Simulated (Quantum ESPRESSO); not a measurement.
# 1T-ZrSSe, 1 layer: a series in the field along the normal, part 3 of 4

Aim: how the results for 1T-ZrSSe, 1 layer change with the field along the normal.

Quantum ESPRESSO 7.5; plane-wave DFT, PBE, PseudoDojo fully relativistic norm-conserving pseudopotentials.

So far. Step 2 (Variable-cell relaxation of the reference):  The last row is no step: it is a fresh SCF in the final cell with a new plane-wave basis, +0 meV from the row before.

**5. Band structure, 0 V/Å**

Bands along a path place the edges.

The input, m0.bands.in:

```
&control
  prefix = 'm0.bands'
  outdir = './out'
  pseudo_dir = './pseudo'
  calculation = 'bands'
  tefield = .true.
  dipfield = .true.
/
&system
  ibrav = 0
  nat = 3
  ntyp = 3
  ecutwfc = 78
  ecutrho = 312
  occupations = 'smearing'
  smearing = 'fd'
  degauss = 0.002
  edir = 3
  emaxpos = 0.97
  eopreg = 0.04
  eamp = 0.0
  noncolin = .true.
  lspinorb = .true.
  nbnd = 40
/
&electrons
  conv_thr = 1e-07
  mixing_beta = 0.4
  electron_maxstep = 120
  mixing_mode = 'local-TF'
/
ATOMIC_SPECIES
  Se  78.9710  Se.dojo-fr-pbe-0.4-standard.upf
  Zr  91.2240  Zr.dojo-fr-pbe-0.4-standard.upf
  S   32.0600  S.dojo-fr-pbe-0.4-standard.upf
CELL_PARAMETERS angstrom
  3.70096212500000 0.00000000000000 0.00000000000000
  -1.85048106300000 3.20512721900000 0.00000000000000
  0.00000000000000 0.00000000000000 20.30225778000000
ATOMIC_POSITIONS crystal
  Se  0.666666666700 0.333333333300 0.424920278500
  Zr  0.000000000000 0.000000000000 0.506104437700
  S   0.333333333300 0.666666666700 0.575060904100
K_POINTS crystal_b
4
  0.0000000000 0.0000000000 0.0000000000 10
  0.5000000000 0.0000000000 0.0000000000 10
  0.3333333333 0.3333333333 0.0000000000 10
  0.0000000000 0.0000000000 0.0000000000 1
```

The run is started by

```
$ cp -r out/m0.scf.save out/m0.bands.save
$ cp out/m0.scf.xml out/m0.bands.xml
$ OMP_NUM_THREADS=1 mpirun -n 4 pw.x -nk 4 -in m0.bands.in > m0.bands.out
```

What it wrote:

```text
[banner, memory and clock lines left out]
Program PWSCF v.7.5 starts

          URL

     Presently no symmetry can be used with electric field

     Atomic positions and unit cell read from directory:
     ./out/m0.bands.save/

     G-vector sticks info

     bravais-lattice index     =            0
     lattice parameter (alat)  =       6.9938  a.u.
     unit-cell volume          =    1625.1777 (a.u.)^3
     number of atoms/cell      =            3
     number of atomic types    =            3
     number of electrons       =        34.00
     number of Kohn-Sham states=           40
     kinetic-energy cutoff     =      78.0000  Ry
     charge density cutoff     =     312.0000  Ry
     Exchange-correlation= PBE
                           (   1   4   3   4   0   0   0)
     Non magnetic calculation with spin-orbit

     celldm(1)=   6.993805  celldm(2)=   0.000000  celldm(3)=   0.000000
     celldm(4)=   0.000000  celldm(5)=   0.000000  celldm(6)=   0.000000

     crystal axes: (cart. coord. in units of alat)
               a(1) = (   1.000000   0.000000   0.000000 )
               a(2) = (  -0.500000   0.866025   0.000000 )
               a(3) = (   0.000000   0.000000   5.485670 )

     reciprocal axes: (cart. coord. in units 2 pi/alat)
               b(1) = (  1.000000  0.577350 -0.000000 )
               b(2) = (  0.000000  1.154701  0.000000 )
               b(3) = (  0.000000 -0.000000  0.182293 )

     PseudoPot. # 1 for Se read from file:
     ./pseudo/Se.dojo-fr-pbe-0.4-standard.upf
     Pseudo is Norm-conserving + core correction, Zval = 16.0
     Generated using ONCVPSP code by D. R. Hamann
     Using radial grid of 1214 points, 10 beta functions with:
                l(1) =   0
                l(2) =   0
                l(3) =   1
                l(4) =   1
                l(5) =   1
                l(6) =   1
                l(7) =   2
                l(8) =   2
                l(9) =   2
               l(10) =   2

     PseudoPot. # 2 for Zr read from file:
     ./pseudo/Zr.dojo-fr-pbe-0.4-standard.upf
     Pseudo is Norm-conserving + core correction, Zval = 12.0
     Generated using ONCVPSP code by D. R. Hamann
     Using radial grid of 1622 points, 10 beta functions with:
                l(1) =   0
                l(2) =   0
                l(3) =   1
                l(4) =   1
                l(5) =   1
                l(6) =   1
                l(7) =   2
                l(8) =   2
                l(9) =   2
               l(10) =   2

     PseudoPot. # 3 for S  read from file:
     ./pseudo/S.dojo-fr-pbe-0.4-standard.upf
     Pseudo is Norm-conserving + core correction, Zval =  6.0
     Generated using ONCVPSP code by D. R. Hamann
     Using radial grid of 1146 points, 10 beta functions with:
                l(1) =   0
                l(2) =   0
                l(3) =   1
                l(4) =   1
                l(5) =   1
                l(6) =   1
                l(7) =   2
                l(8) =   2
                l(9) =   2
               l(10) =   2

     atomic species   valence    mass     pseudopotential
     Se               16.00    78.97100     Se( 1.00)
     Zr               12.00    91.22400     Zr( 1.00)
     S                 6.00    32.06000     S ( 1.00)

     No symmetry found

   Cartesian axes

     site n.     atom                  positions (alat units)
         1        Se     tau(   1) = (   0.5000000   0.2886751   2.3309725  )
         2        Zr     tau(   2) = (   0.0000000   0.0000000   2.7763221  )
         3        S      tau(   3) = (  -0.0000000   0.5773503   3.1545945  )

     number of k points=    31  Fermi-Dirac smearing, width (Ry)=  0.0020
                       cart. coord. in units 2pi/alat
        k(    1) = (   0.0000000   0.0000000   0.0000000), wk =   0.0322581
        k(    2) = (   0.0500000   0.0288675   0.0000000), wk =   0.0322581
        k(    3) = (   0.1000000   0.0577350   0.0000000), wk =   0.0322581
        k(    4) = (   0.1500000   0.0866025   0.0000000), wk =   0.0322581
        k(    5) = (   0.2000000   0.1154701   0.0000000), wk =   0.0322581
        k(    6) = (   0.2500000   0.1443376   0.0000000), wk =   0.0322581
        k(    7) = (   0.3000000   0.1732051   0.0000000), wk =   0.0322581
        k(    8) = (   0.3500000   0.2020726   0.0000000), wk =   0.0322581
        k(    9) = (   0.4000000   0.2309401   0.0000000), wk =   0.0322581
        k(   10) = (   0.4500000   0.2598076   0.0000000), wk =   0.0322581
        k(   11) = (   0.5000000   0.2886751   0.0000000), wk =   0.0322581
        k(   12) = (   0.4833333   0.3175426   0.0000000), wk =   0.0322581
        k(   13) = (   0.4666667   0.3464102   0.0000000), wk =   0.0322581
        k(   14) = (   0.4500000   0.3752777   0.0000000), wk =   0.0322581
        k(   15) = (   0.4333333   0.4041452   0.0000000), wk =   0.0322581
        k(   16) = (   0.4166667   0.4330127   0.0000000), wk =   0.0322581
        k(   17) = (   0.4000000   0.4618802   0.0000000), wk =   0.0322581
        k(   18) = (   0.3833333   0.4907477   0.0000000), wk =   0.0322581
        k(   19) = (   0.3666667   0.5196152   0.0000000), wk =   0.0322581
        k(   20) = (   0.3500000   0.5484828   0.0000000), wk =   0.0322581
        k(   21) = (   0.3333333   0.5773503   0.0000000), wk =   0.0322581
        k(   22) = (   0.3000000   0.5196152   0.0000000), wk =   0.0322581
        k(   23) = (   0.2666667   0.4618802   0.0000000), wk =   0.0322581
        k(   24) = (   0.2333333   0.4041452   0.0000000), wk =   0.0322581
        k(   25) = (   0.2000000   0.3464102   0.0000000), wk =   0.0322581
        k(   26) = (   0.1666667   0.2886751   0.0000000), wk =   0.0322581
        k(   27) = (   0.1333333   0.2309401   0.0000000), wk =   0.0322581
        k(   28) = (   0.1000000   0.1732051   0.0000000), wk =   0.0322581
        k(   29) = (   0.0666667   0.1154701   0.0000000), wk =   0.0322581
        k(   30) = (   0.0333333   0.0577350   0.0000000), wk =   0.0322581
        k(   31) = (   0.0000000   0.0000000   0.0000000), wk =   0.0322581

     Dense  grid:   151211 G-vectors     FFT dimensions: (  40,  40, 216)

     The potential is recalculated from file :
     ./out/m0.bands.save/charge-density

     Adding external electric field

     Computed dipole along edir(3) :
        Dipole                0.0065 Ry au,          0.0166 Debye
        Dipole field          0.0001 Ry au,

        Potential amp.       -0.0037 Ry
        Total length         36.8311 bohr

     Starting wfcs are   46 randomized atomic wfcs

     Band Structure Calculation
     Davidson diagonalization with overlap

     ethr =  2.94E-10,  avg # of iterations = 29.0

[...]
-4.8066  -4.7697  -4.2724  -4.2666  -4.1855  -4.1376  -3.1159  -3.0955
    -2.7942  -2.7343  -0.7557  -0.7363   1.2989   1.3125   1.6006   1.6201

          k = 0.4500 0.3753 0.0000 ( 18968 PWs)   bands (ev):

   -50.8209 -50.8209 -48.7240 -48.7237 -48.7141 -48.7138 -47.8321 -47.8320
   -47.8259 -47.8255 -47.8178 -47.8177 -30.0929 -30.0904 -28.3988 -28.3954
   -28.2865 -28.2857 -13.6003 -13.5924 -13.1607 -13.1580  -6.0489  -6.0456
    -4.8695  -4.8240  -4.2558  -4.2509  -4.1513  -4.0892  -3.1919  -3.1208
    -3.0141  -2.8907  -0.5819  -0.5586   1.2728   1.2962   1.5336   1.5657

          k = 0.4333 0.4041 0.0000 ( 18954 PWs)   bands (ev):

   -50.8206 -50.8206 -48.7240 -48.7237 -48.7142 -48.7137 -47.8321 -47.8319
   -47.8260 -47.8255 -47.8178 -47.8176 -30.0940 -30.0907 -28.3972 -28.3925
   -28.2921 -28.2912 -13.5743 -13.5633 -13.1708 -13.1666  -5.9660  -5.9614
    -4.9360  -4.8863  -4.2479  -4.2463  -4.0986  -4.0317  -3.3611  -3.2984
    -3.1123  -2.9886  -0.3925  -0.3677   1.2409   1.2792   1.4481   1.4977

          k = 0.4167 0.4330 0.0000 ( 18924 PWs)   bands (ev):

   -50.8203 -50.8203 -48.7240 -48.7236 -48.7142 -48.7137 -47.8321 -47.8319
   -47.8260 -47.8254 -47.8178 -47.8176 -30.0952 -30.0913 -28.3953 -28.3893
   -28.2984 -28.2974 -13.5443 -13.5299 -13.1827 -13.1763  -5.8629  -5.8568
    -4.9991  -4.9477  -4.2671  -4.2639  -4.0334  -3.9676  -3.5648  -3.5282
    -3.1582  -3.0546  -0.2019  -0.1772   1.1965   1.2569   1.3551   1.4285

          k = 0.4000 0.4619 0.0000 ( 18928 PWs)   bands (ev):

   -50.8200 -50.8200 -48.7240 -48.7236 -48.7142 -48.7136 -47.8321 -47.8318
   -47.8260 -47.8254 -47.8178 -47.8176 -30.0964 -30.0919 -28.3934 -28.3860
   -28.3049 -28.3036 -13.5130 -13.4947 -13.1951 -13.1860  -5.7429  -5.7351
    -5.0536  -5.0021  -4.3413  -4.3329  -3.9598  -3.9027  -3.7236  -3.6992
    -3.2199  -3.1251  -0.0173   0.0062   1.1301   1.1992   1.2878   1.3710

          k = 0.3833 0.4907 0.0000 ( 18922 PWs)   bands (ev):

   -50.8197 -50.8197 -48.7240 -48.7235 -48.7143 -48.7136 -47.8321 -47.8318
   -47.8261 -47.8253 -47.8178 -47.8176 -30.0975 -30.0926 -28.3918 -28.3829
   -28.3111 -28.3092 -13.4840 -13.4615 -13.2067 -13.1941  -5.6111  -5.6011
    -5.0944  -5.0450  -4.4870  -4.4735  -3.8818  -3.8625  -3.8008  -3.7528
    -3.2992  -3.2096   0.1555   0.1771   1.0454   1.1048   1.2508   1.3251

          k = 0.3667 0.5196 0.0000 ( 18918 PWs)   bands (ev):

   -50.8195 -50.8195 -48.7240 -48.7235 -48.7143 -48.7136 -47.8321 -47.8318
   -47.8261 -47.8253 -47.8178 -47.8175 -30.0985 -30.0933 -28.3906 -28.3804
   -28.3162 -28.3136 -13.4610 -13.4343 -13.2154 -13.1992  -5.4767  -5.4642
    -5.1147  -5.0720  -4.6736  -4.6534  -3.8589  -3.8306  -3.7915  -3.6981
    -3.3911  -3.3063   0.3065   0.3248   0.9617   1.0186   1.2107   1.2827

          k = 0.3500 0.5485 0.0000 ( 18918 PWs)   bands (ev):

   -50.8193 -50.8193 -48.7240 -48.7235 -48.7143 -48.7135 -47.8321 -47.8317
   -47.8261 -47.8253 -47.8178 -47.8175 -30.0991 -30.0938 -28.3900 -28.3789
   -28.3195 -28.3163 -13.4467 -13.4172 -13.2197 -13.2010  -5.3636  -5.3479
    -5.0964  -5.0760  -4.8577  -4.8214  -3.8526  -3.8246  -3.7139  -3.6200
    -3.4827  -3.4075   0.4142   0.4267   0.9047   0.9699   1.1655   1.2445

          k = 0.3333 0.5774 0.0000 ( 18918 PWs)   bands (ev):

   -50.8193 -50.8193 -48.7240 -48.7235 -48.7143 -48.7135 -47.8321 -47.8317
   -47.8261 -47.8253 -47.8178 -47.8175 -30.0993 -30.0940 -28.3898 -28.3784
   -28.3206 -28.3172 -13.4422 -13.4117 -13.2204 -13.2008  -5.3195  -5.2998
    -5.0635  -5.0235  -4.9909  -4.9047  -3.8482  -3.8195  -3.6648  -3.5758
    -3.5179  -3.4815   0.4517   0.4592   0.8902   0.9653   1.1384   1.2259

          k = 0.3000 0.5196 0.0000 ( 18910 PWs)   bands (ev):

   -50.8196 -50.8195 -48.7240 -48.7235 -48.7143 -48.7136 -47.8321 -47.8318
   -47.8261 -47.8253 -47.8178 -47.8175 -30.0982 -30.0930 -28.3894 -28.3790
   -28.3170 -28.3143 -13.4560 -13.4274 -13.2281 -13.2100  -5.4285  -5.4104
    -5.1068  -5.0725  -4.7340  -4.7046  -3.8725  -3.8547  -3.7542  -3.6888
    -3.3870  -3.3086   0.3736   0.3935   0.8603   0.8925   1.2675   1.3154

          k = 0.2667 0.4619 0.0000 ( 18900 PWs)   bands (ev):

   -50.8205 -50.8205 -48.7240 -48.7236 -48.7143 -48.7136 -47.8321 -47.8318
   -47.8261 -47.8253 -47.8178 -47.8176 -30.0941 -30.0894 -28.3855 -28.3771
   -28.3091 -28.3077 -13.4879 -13.4608 -13.2719 -13.2546  -5.5159  -5.4939
    -5.0811  -5.0419  -4.5156  -4.4812  -3.9223  -3.8560  -3.8275  -3.7849
    -3.1603  -3.0783   0.2498   0.2838   0.7603   0.7870   1.4255   1.4487

          k = 0.2333 0.4041 0.0000 ( 18906 PWs)   bands (ev):

   -50.8222 -50.8221 -48.7240 -48.7237 -48.7142 -48.7137 -47.8322 -47.8319
   -47.8260 -47.8254 -47.8178 -47.8176 -30.0870 -30.0828 -28.3759 -28.3693
   -28.3000 -28.2995 -13.5398 -13.5126 -13.3532 -13.3351  -5.4688  -5.4415
    -5.0500  -5.0099  -4.4111  -4.3762  -4.0432  -3.9790  -3.6793  -3.6438
    -2.9065  -2.8213   0.1187   0.1598   0.6443   0.6863   1.5183   1.5243

          k = 0.2000 0.3464 0.0000 ( 18850 PWs)   bands (ev):

   -50.8244 -50.8244 -48.7241 -48.7238 -48.7142 -48.7138 -47.8322 -47.8321
   -47.8260 -47.8256 -47.8178 -47.8177 -30.0771 -30.0733 -28.3610 -28.3550
   -28.2912 -28.2899 -13.6443 -13.6244 -13.4191 -13.4078  -5.3325  -5.3121
    -4.9727  -4.9516  -4.4736  -4.4250  -4.0623  -4.0036  -3.4357  -3.4025
    -2.6509  -2.5605   0.0117   0.0521   0.5130   0.5649   1.5425   1.5554

          k = 0.1667 0.2887 0.0000 ( 18878 PWs)   bands (ev):

   -50.8272 -50.8271 -48.7241 -48.7240 -48.7142 -48.7140 -47.8324 -47.8322
   -47.8260 -47.8257 -47.8179 -47.8177 -30.0652 -30.0618 -28.3433 -28.3368
   -28.2812 -28.2789 -13.8129 -13.8018 -13.4439 -13.4410  -5.2137  -5.2034
    -4.9244  -4.8873  -4.5498  -4.4710  -3.9267  -3.8742  -3.1483  -3.1224
    -2.4361  -2.3398  -0.0376  -0.0024   0.3801   0.4374   1.4323   1.4542

          k = 0.1333 0.2309 0.0000 ( 18876 PWs)   bands (ev):

   -50.8301 -50.8300 -48.7242 -48.7241 -48.7143 -48.7141 -47.8325 -47.8324
   -47.8260 -47.8258 -47.8179 -47.8178 -30.0528 -30.0497 -28.3269 -28.3204
   -28.2670 -28.2645 -14.0055 -13.9988 -13.4515 -13.4504  -5.1366  -5.1136
    -5.0740  -5.0540  -4.3849  -4.3412  -3.6490  -3.5852  -2.8096  -2.7897
    -2.3129  -2.2158  -0.0383  -0.0111   0.2622   0.3207   1.2019   1.2239

          k = 0.1000 0.1732 0.0000 ( 18874 PWs)   bands (ev):

   -50.8328 -50.8328 -48.7243 -48.7243 -48.7143 -48.7142 -47.8326 -47.8326
   -47.8260 -47.8259 -47.8180 -47.8179 -30.0413 -30.0385 -28.3156 -28.3103
   -28.2477 -28.2461 -14.1869 -14.1826 -13.4526 -13.4500  -5.3380  -5.3364
    -4.9343  -4.9051  -4.3363  -4.3098  -3.1574  -3.0718  -2.4987  -2.4091
    -2.2651  -2.2050  -0.0395  -0.0199   0.1328   0.1861   0.9395   0.9602

          k = 0.0667 0.1155 0.0000 ( 18871 PWs)   bands (ev):

   -50.8350 -50.8350 -48.7244 -48.7244 -48.7144 -48.7143 -47.8327 -47.8327
   -47.8260 -47.8260 -47.8180 -47.8180 -30.0318 -30.0298 -28.3092 -28.3058
   -28.2278 -28.2273 -14.3328 -14.3302 -13.4502 -13.4477  -5.5285  -5.5285
    -4.7275  -4.6970  -4.3673  -4.3519  -2.6932  -2.5539  -2.4372  -2.2319
    -1.9913  -1.9571  -0.0958  -0.0723  -0.0398   0.0006   0.6890   0.7067

          k = 0.0333 0.0577 0.0000 ( 18845 PWs)   bands (ev):

   -50.8365 -50.8365 -48.7244 -48.7244 -48.7144 -48.7143 -47.8328 -47.8328
   -47.8260 -47.8260 -47.8180 -47.8180 -30.0255 -30.0244 -28.3059 -28.3042
   -28.2134 -28.2134 -14.4267 -14.4254 -13.4474 -13.4459  -5.6526  -5.6522
    -4.5262  -4.5035  -4.4031  -4.3955  -2.7152  -2.7147  -1.8832  -1.8446
    -1.6312  -1.6188  -0.2401  -0.2249  -0.1985  -0.1921   0.4981   0.5074

          k = 0.0000 0.0000 0.0000 ( 18779 PWs)   bands (ev):

   -50.8370 -50.8370 -48.7244 -48.7244 -48.7143 -48.7143 -47.8328 -47.8328
   -47.8260 -47.8260 -47.8180 -47.8180 -30.0229 -30.0229 -28.3044 -28.3044
   -28.2083 -28.2083 -14.4587 -14.4587 -13.4458 -13.4458  -5.6951  -5.6951
    -4.4430  -4.4430  -4.3979  -4.3979  -2.7958  -2.7958  -1.6438  -1.6438
    -1.4256  -1.4256  -0.3219  -0.3219  -0.3167  -0.3167   0.4327   0.4327

     XML data file, pseudopotentials, collected wavefunctions

                                        0.00s GPU  (     256 calls)
```

Wall time 2.5 min (4 MPI ranks of Arm Neoverse V1, shared host); peak memory 1 GiB.

Numbers from this step:

| Item | Value |
| --- | --- |
| conduction bottom, on the run's zero | -0.9316 eV |
| gap by band count | 0.4941 eV |

Band numbers count within the set of bands kept for display. The electronic bands at the labelled points (eV, zero at the highest filled level of the SCF mesh; v1 is the highest filled band, c1 the lowest empty one):

| point | v4 | v3 | v2 | v1 | c1 | c2 | c3 | c4 |
| --- | --- | --- | --- | --- | --- | --- | --- | --- |
| Γ | -0.22 | -0.22 | 0.00 | 0.00 | 1.10 | 1.10 | 1.11 | 1.11 |
| halfway | -1.14 | -1.05 | -0.90 | -0.89 | 0.86 | 0.87 | 2.26 | 2.27 |
| M | -1.66 | -1.66 | -1.12 | -1.12 | 0.49 | 0.49 | 2.75 | 2.75 |
| halfway | -2.14 | -2.10 | -1.73 | -1.63 | 1.22 | 1.25 | 2.62 | 2.68 |
| K | -2.24 | -2.15 | -2.09 | -2.06 | 1.88 | 1.88 | 2.32 | 2.39 |
| halfway | -1.72 | -1.70 | -1.01 | -0.91 | 1.39 | 1.42 | 1.81 | 1.86 |
| Γ | -0.22 | -0.22 | 0.00 | 0.00 | 1.10 | 1.10 | 1.11 | 1.11 |

Along this path the valence top lies at Γ and the conduction bottom at M.

**6. SCF with pw.x, 0.1 V/Å**

The input, m1.scf.in:

```
&control
  prefix = 'm1.scf'
  outdir = './out'
  pseudo_dir = './pseudo'
  calculation = 'scf'
  tprnfor = .true.
  tefield = .true.
  dipfield = .true.
/
&system
  ibrav = 0
  nat = 3
  ntyp = 3
  ecutwfc = 78
  ecutrho = 312
  occupations = 'smearing'
  smearing = 'fd'
  degauss = 0.002
  edir = 3
  emaxpos = 0.97
  eopreg = 0.04
  eamp = 0.00194469
  noncolin = .true.
  lspinorb = .true.
  nbnd = 40
/
&electrons
  conv_thr = 1e-09
  mixing_beta = 0.4
  electron_maxstep = 120
  mixing_mode = 'plain'
  startingpot = 'file'
/
ATOMIC_SPECIES
  Se  78.9710  Se.dojo-fr-pbe-0.4-standard.upf
  Zr  91.2240  Zr.dojo-fr-pbe-0.4-standard.upf
  S   32.0600  S.dojo-fr-pbe-0.4-standard.upf
CELL_PARAMETERS angstrom
  3.70096212500000 0.00000000000000 0.00000000000000
  -1.85048106300000 3.20512721900000 0.00000000000000
  0.00000000000000 0.00000000000000 20.30225778000000
ATOMIC_POSITIONS crystal
  Se  0.666666666700 0.333333333300 0.424920278500
  Zr  0.000000000000 0.000000000000 0.506104437700
  S   0.333333333300 0.666666666700 0.575060904100
K_POINTS automatic
  6 6 1 0 0 0
```

The run is started by

```
$ cp -r out/m0.scf.save out/m1.scf.save
$ OMP_NUM_THREADS=1 mpirun -n 4 pw.x -nk 2 -in m1.scf.in > m1.scf.out
```

What it wrote:

```text
[banner, memory and clock lines left out]
Program PWSCF v.7.5 starts
[...]
number of electrons       =        34.00
     number of Kohn-Sham states=           40
     kinetic-energy cutoff     =      78.0000  Ry
     charge density cutoff     =     312.0000  Ry
[...]
number of k points=    20  Fermi-Dirac smearing, width (Ry)=  0.0020
[...]
Dense  grid:   151211 G-vectors     FFT dimensions: (  40,  40, 216)
     The initial density is read from file :
[...]
Starting wfcs are   46 randomized atomic wfcs
[...]
estimated scf accuracy    <       0.00808715 Ry
[...]
estimated scf accuracy    <       0.06356183 Ry
[...]
estimated scf accuracy    <       0.00013831 Ry
[...]
estimated scf accuracy    <       0.00002777 Ry
[...]
estimated scf accuracy    <       0.00000068 Ry
[...]
estimated scf accuracy    <       0.00000036 Ry
[...]
estimated scf accuracy    <       0.00000006 Ry
[...]
estimated scf accuracy    <       0.00000002 Ry
[...]
Computed dipole along edir(3) :
        Dipole                0.0684 Ry au,          0.1739 Debye
        Dipole field          0.0005 Ry au,
        E field amplitude [Ha a.u.]:  1.9447E-03
        Potential amp.        0.1043 Ry
        Total length         36.8311 bohr
[...]
the Fermi energy is    -1.1835 ev
!    total energy              =    -366.06087411 Ry
     estimated scf accuracy    <          2.3E-10 Ry
     smearing contrib. (-TS)   =      -0.00000041 Ry
     internal energy E=F+TS    =    -366.06087370 Ry
[...]
one-electron contribution =   -1514.12643843 Ry
     hartree contribution      =     753.82872947 Ry
     xc contribution           =     -74.81285069 Ry
     ewald contribution        =     469.04991580 Ry
     electric field correction =      -0.00022987 Ry
     convergence has been achieved in   9 iterations
[...]
Total force =     0.004382     Total SCF correction =     0.000050
[...]
```

Wall time 2.6 min (4 MPI ranks); peak memory 1.4 GiB.

This step gave:

```
free energy                          : -4980.5119 eV
Fermi energy                         : -1.183 eV
dipole along the normal              : 0.03620 e·Å
valence top, on the run's zero       : -1.418 eV
conduction bottom, on the run's zero : -0.9191 eV
gap by band count                    : 0.4987 eV
```

(Continued in part 4 of 4.)

[Logs are printed without paths, hosts, clocks, repeated set-up lines and the standing remarks that a program may print on its own settings, such as how far it seeks lower states.]

[Hosts, paths, dates, database ids (printed as entryN), source tags and the programs' standing remarks are cut or masked in the printed files.]

[Maps of the electrostatic potential energy from the unnamed code leave out the sawtooth potential of an applied field or a dipole correction, so their vacuum need not be flat; planar profiles and work functions include it.]
